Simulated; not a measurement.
# What went wrong? 60-degree dislocation dipole in a C-Si solid solution (shuffle set) (144 atoms)

Program: an electronic-structure code. The cell: 112 C and 32 Si.

File input.yaml:

```yaml
crystal:
  lattice:
    - [29.26601, 0.0, 0.0]
    - [1.2194, 13.81408, 0.0]
    - [0.0, -0.14352, 2.81246]
  atoms:
    - { symbol: C, position: [0.90437, 0.02191, 0.62721] }
    - { symbol: C, position: [0.90912, 0.13161, 0.63702] }
    - { symbol: C, position: [0.95543, 0.17706, 0.6287] }
    - { symbol: C, position: [0.95847, 0.29155, 0.634] }
    - { symbol: C, position: [0.81162, 0.99757, 0.11167] }
    - { symbol: Si, position: [0.81365, 0.12623, 0.14638] }
    - { symbol: Si, position: [0.87638, 0.18852, 0.15041] }
    - { symbol: C, position: [0.86807, 0.32892, 0.16456] }
    - { symbol: Si, position: [0.92829, 0.35959, 0.14428] }
    - { symbol: C, position: [0.92619, 0.48944, 0.15137] }
    - { symbol: C, position: [0.74169, 0.02329, 0.59946] }
    - { symbol: C, position: [0.73558, 0.13615, 0.63321] }
    - { symbol: C, position: [0.7802, 0.17816, 0.65679] }
    - { symbol: Si, position: [0.79291, 0.31099, 0.69044] }
    - { symbol: C, position: [0.84775, 0.37026, 0.66846] }
    - { symbol: C, position: [0.84163, 0.48192, 0.68174] }
    - { symbol: C, position: [0.89813, 0.5158, 0.66478] }
    - { symbol: C, position: [0.89469, 0.62432, 0.662] }
    [... 120 atom lines left out ...]
    - { symbol: C, position: [0.03078, 0.65116, 0.14863] }
    - { symbol: C, position: [0.0391, 0.76098, 0.14237] }
    - { symbol: C, position: [0.09503, 0.80105, 0.16186] }
    - { symbol: C, position: [0.11802, 0.90609, 0.15536] }
    - { symbol: C, position: [0.01405, 0.79181, 0.65118] }
    - { symbol: Si, position: [0.02201, 0.92566, 0.6143] }
kpoints:
  mp_grid: { grid: [1, 1, 5] }
hamiltonian:
  xc: pbe
scf:
  occupations: { method: gaussian, width: 0.05 }
  eigensolver: { kind: { support_functions: { accuracy: medium, spacing: 0.6 } } }
  max_iter: 100
output:
  forces: true
```

Launch:

```
$ dft run input.yaml --threads 4 --pin off --max-ram 8192MiB --backend cpu --events-out ev --progress --plain --runs-dir out
```

Numbers of over 12 decimals in the logs are rounded to 6 here.

The log of the run:

```text
Warning: scf.eigensolver.kind.support_functions: disabling space-group detection — the functions' gradient is summed over unrotated k-points, so no spatial operation reduces the k-mesh or symmetrises the density; time reversal is kept, so that k and −k are solved as one point where they differ and the mesh holds both, and exact exchange and, on two spinor components, a DFT+U term hold to it where the run has them: [...]
settings of this run that can trade accuracy for cost: scf.eigensolver.kind.support_functions [...]
Engine: dft, aarch64-unknown-linux-gnu
Pseudopotentials: kind: paw
Pseudopotential: C, paw, valence charge 4, recommended cutoff 420 eV (normal), C.paw
Pseudopotential: Si, paw, valence charge 4, recommended cutoff 420 eV (normal), Si.paw
[... 5 lines on functional and potentials left out ...]
Crystal: 144 atoms, lattice volume = 1137.030 Å³
Basis set: ecut = 420 eV, 22287 PW (Γ), exchange–correlation on 400×192×40 points (8 copies of the dense FFT grid, shifted against one another)
Bands: 346, of which v1, the nominal top of the filled ones, is band 288 counted from 1 (287 counted from 0)
Symmetry: 1 space group operations
k-points: 3 of 5 (time reversal used)
[... 5 lines on functional and potentials left out ...]
Initial density: superposition of atomic densities (chi_scale 0.1, normalization cell, long waves of neutral atoms (reshape's long-wave potential 7.01 eV rms, cloud 1.87 Å wide))
Initial wavefunctions: pseudopotential atomic-orbital guess
Eigensolver: Support functions (medium, 54×24×6 points, laid for a spacing of at most 0.600000 Å, radius 3.209509 Å, 2 species' potentials softened for the grid, 1 wholly corrected for its errors in the mean over positions, 2 with the egg-box correction, energy correction by stochastic trace)
Functional: x = pbe(κ = 0.804, μ = 0.219515), c = pbe(β = 0.066725)
SCF iter   1: F=—  HF=-47800.388380 eV  |F-HF|=—  |Δ(HF+E_count)|=         —  Δρ=1.27e-1  dr2=1.68e2  ethr=1.00e-1
preconditioner: auto → Resta (q_TF=auto, 2.436 Å⁻¹)  ε∞=18.1  [insulator: Δε(μ)=0.087 eV  Ē_g=12.774 eV  σ=0.050 eV  W_gap=0.58  n_scr=252 (ndim 8)  ℏωp=26.4 eV  f_vac=0.000  D(μ)=14.52/eV (n_scr^D=76)  ε∞_Penn≈5.3]
SCF iter   2: F=—  HF=-47991.398952 eV  |F-HF|=—  |Δ(HF+E_count)|=    1.91e2  Δρ=5.99e-2  dr2=5.39e1  ethr=2.92e-2
SCF iter   3: F=—  HF=-48038.910336 eV  |F-HF|=—  |Δ(HF+E_count)|=    4.75e1  Δρ=2.34e-2  dr2=2.02e1  ethr=9.36e-3  κ⁻¹=1.0e0(r=1)
SCF iter   4: F=—  HF=-48041.411629 eV  |F-HF|=—  |Δ(HF+E_count)|=    2.50e0  Δρ=1.17e-2  dr2=1.11e1  ethr=3.51e-3  κ⁻¹=6.8e-1(r=2)
SCF iter   5: F=—  HF=-48041.996925 eV  |F-HF|=—  |Δ(HF+E_count)|=   5.85e-1  Δρ=6.08e-3  dr2=1.97e0  ethr=1.93e-3  κ⁻¹=1.3e-1(r=3)
SCF iter   6: F=—  HF=-48042.101090 eV  |F-HF|=—  |Δ(HF+E_count)|=   1.04e-1  Δρ=3.40e-3  dr2=1.59e0  ethr=3.41e-4  κ⁻¹=9.6e-3(r=4)
SCF iter   7: F=—  HF=-48042.210029 eV  |F-HF|=—  |Δ(HF+E_count)|=   1.09e-1  Δρ=2.02e-3  dr2=6.17e-1  ethr=2.75e-4  κ⁻¹=3.6e-3(r=5)
SCF iter   8: F=—  HF=-48042.241144 eV  |F-HF|=—  |Δ(HF+E_count)|=   3.11e-2  Δρ=8.93e-4  dr2=1.66e-1  ethr=1.07e-4  κ⁻¹=9.2e-4(r=6)
SCF iter   9: F=—  HF=-48042.267005 eV  |F-HF|=—  |Δ(HF+E_count)|=   2.59e-2  Δρ=6.63e-4  dr2=1.37e-1  ethr=2.88e-5  κ⁻¹=2.8e-4(r=7)
SCF iter  10: F=—  HF=-48042.285371 eV  |F-HF|=—  |Δ(HF+E_count)|=   1.84e-2  Δρ=2.47e-4  dr2=6.14e-3  ethr=2.38e-5  κ⁻¹=3.1e-4(r=7)
SCF iter  11: F=—  HF=-48042.300229 eV  |F-HF|=—  |Δ(HF+E_count)|=   1.49e-2  Δρ=2.62e-4  dr2=1.07e-2  ethr=1.07e-6  κ⁻¹=2.2e-4(r=7)
SCF iter  12: F=—  HF=-48042.311820 eV  |F-HF|=—  |Δ(HF+E_count)|=   1.16e-2  Δρ=5.62e-5  dr2=1.04e-4  ethr=1.07e-6  κ⁻¹=8.3e-5(r=7)
SCF iter  13: F=—  HF=-48042.321453 eV  |F-HF|=—  |Δ(HF+E_count)|=   9.63e-3  Δρ=2.54e-5  dr2=3.79e-5  ethr=1.81e-8  κ⁻¹=1.7e-5(r=7)
SCF iter  14: F=—  HF=-48042.329531 eV  |F-HF|=—  |Δ(HF+E_count)|=   8.08e-3  Δρ=1.35e-5  dr2=8.91e-6  ethr=6.58e-9  κ⁻¹=2.0e-5(r=7)
SCF iter  15: F=-48042.336433 eV  HF=-48042.336434 eV  |F-HF|=1.27e-6  |Δ(HF+E_count)|=   6.90e-3  Δρ=5.88e-6  dr2=1.58e-6  ethr=1.55e-9
SCF 1 converged in 15 iterations: F = -48042.491437 eV  dr2 = 1.58e-6
[...]
SCF converged after 15 iterations
Stability not checked: this state was not tested for a lower state beside it, because the mixer in use, unlike msr1, does not test its closes by its own steps (another_mixer; see scf.mixing.algorithm and scf.lower_state_search)
Free energy (F): -48042.491437 eV
Harris-Foulkes:  -48042.491438 eV  (|F-HF|=1.27e-6)
Internal energy: -48042.455014 eV  (E = F + TS)
E sigma→0 (E₀):  -48042.473225 eV
Entropy (-TS):   -0.036423 eV (-0.253 meV/atom)
Fermi energy:    12.940886 eV
--- Per-component energies (eV) ---
  E_band       = 2120.981129
  E_kinetic    = 11780.250211
  E_local      = -13926.265666  (includes V_loc(G=0)·N_el)
  E_nonlocal   = 2978.332541
  E_softening  = 71.687905  (part of E_nonlocal)
  E_grid_corr  = 73.700816  (part of E_nonlocal)
  E_hartree    = 5077.935144
  E_xc         = -7446.081057
  E_vxc        = -8536.274832  (∫ρ·V_xc dr)
  E_paw        = -27101.916383  (= ΣΔE_a)
  E_vpaw       = -330.997306  (= ΣTr[D̂ρ^β])
  E_aug_tail   = 0.000069  (compensation charges beyond the density's cutoff)
  E_ewald      = -19404.554868
  E_smearing   = -0.036423  (= −TS)
  E_closure    = -0.000000  (closes the sum)
  E_support_correction = -0.155004  (second-order, or where that is not computed along the SCF)
  E_support_correction_error = 2.0e-3  (of E_support_correction; not in F)
  Σ components = -48042.491437   (vs F -48042.491437, Δ=0.00e0)
--- Forces (eV/Å), atoms counted from 1 ---
  atom   1  C     -4.12444397    -1.91602413    -3.13300602
  atom   2  C      6.62251361    -0.06150054    -4.65374574
  atom   3  C     -3.26152825     4.45651684    -2.57451816
  atom   4  C     -7.24141590    -0.89257984    -4.76769347
  atom   5  C     -3.79323375     1.14211011    -3.96425344
  atom   6  Si     0.01167756    -0.20714285    -0.29972305
  atom   7  Si     0.54034070     2.66356445    -0.00731377
  atom   8  C     -3.17541692    -8.19038261    -0.94962653
  atom   9  Si    -0.77641431    -0.98410810     0.40253508
  atom  10  C      1.37771306   -16.49607945    -2.10131900
  atom  11  C     -0.98635240    -0.13468222    -0.57768006
  atom  12  C     -5.72186278     1.92422542    -2.68947483
  atom  13  C      1.61188461    11.62998038    -0.81672869
  atom  14  Si    -0.39279855    -3.43044365    -0.32021177
[...]
atom 143  C     -9.68396491     6.26299817    -1.51349255
  atom 144  Si    -1.83712608    -0.86913949     0.11449570
  max |Σ_I F_I| component: 6.12e1 eV/Å
--- Band table (eV) ---
  k-point 0: bands = ["-8.7636", "-8.3940", "-8.3393", "-8.1744", [... 280 levels ...], "13.1396", "13.1906", "13.2161", "13.2518", "13.3279", "13.3930", "13.4023", "13.4649", "13.5648", "13.6201", "13.7019", "13.7267"]
  k-point 1: bands = ["-8.1972", "-7.8296", "-7.7747", "-7.6141", [... 280 levels ...], "12.0753", "12.1728", "12.5811", "12.8930", "12.9279", "13.2090", "13.4525", "13.4872", "13.7946", "14.0063", "14.1576", "14.3133"]
  k-point 2: bands = ["-6.5429", "-6.1981", "-6.1494", "-6.0024", [... 280 levels ...], "11.1797", "11.6000", "11.6194", "12.1174", "12.2015", "12.5385", "12.9090", "12.9700", "13.1976", "13.3271", "13.5249", "13.6484"]
  guard bands above this table: 50 of the run's 346 bands (output.publish_guard_bands: true publishes all)
settings of this run that can trade accuracy for cost: scf.eigensolver.kind.support_functions [...]
```

Run time: 4.5 min. Hardware: 4 threads of Arm Neoverse N1, shared host; peak memory 2.8 GiB; 18 min of CPU time.

Against a sound run (Kohn-Sham DFT, PBE, PAW (set soft_2), plane waves):

- r.m.s. difference of force components: 3769 meV/Å
- longest difference of force vectors: 14170 meV/Å
- force difference over r.m.s. force: 376 %
- energy difference: 2097 meV/atom

What is at fault here, and what would mend it?

A grid far too coarse: support_functions.accuracy = "medium" and support_functions.spacing = 0.6.

The fix is to leave the spacing at the level's default.

The run converged all the same, so the exit status doesn't show the fault.

[Logs are printed without paths, hosts, clocks, repeated set-up lines and the standing remarks that a program may print on its own settings, such as how far it seeks lower states.]

[Hosts, paths, dates, database ids (printed as entryN), source tags and the programs' standing remarks are cut or masked in the printed files.]
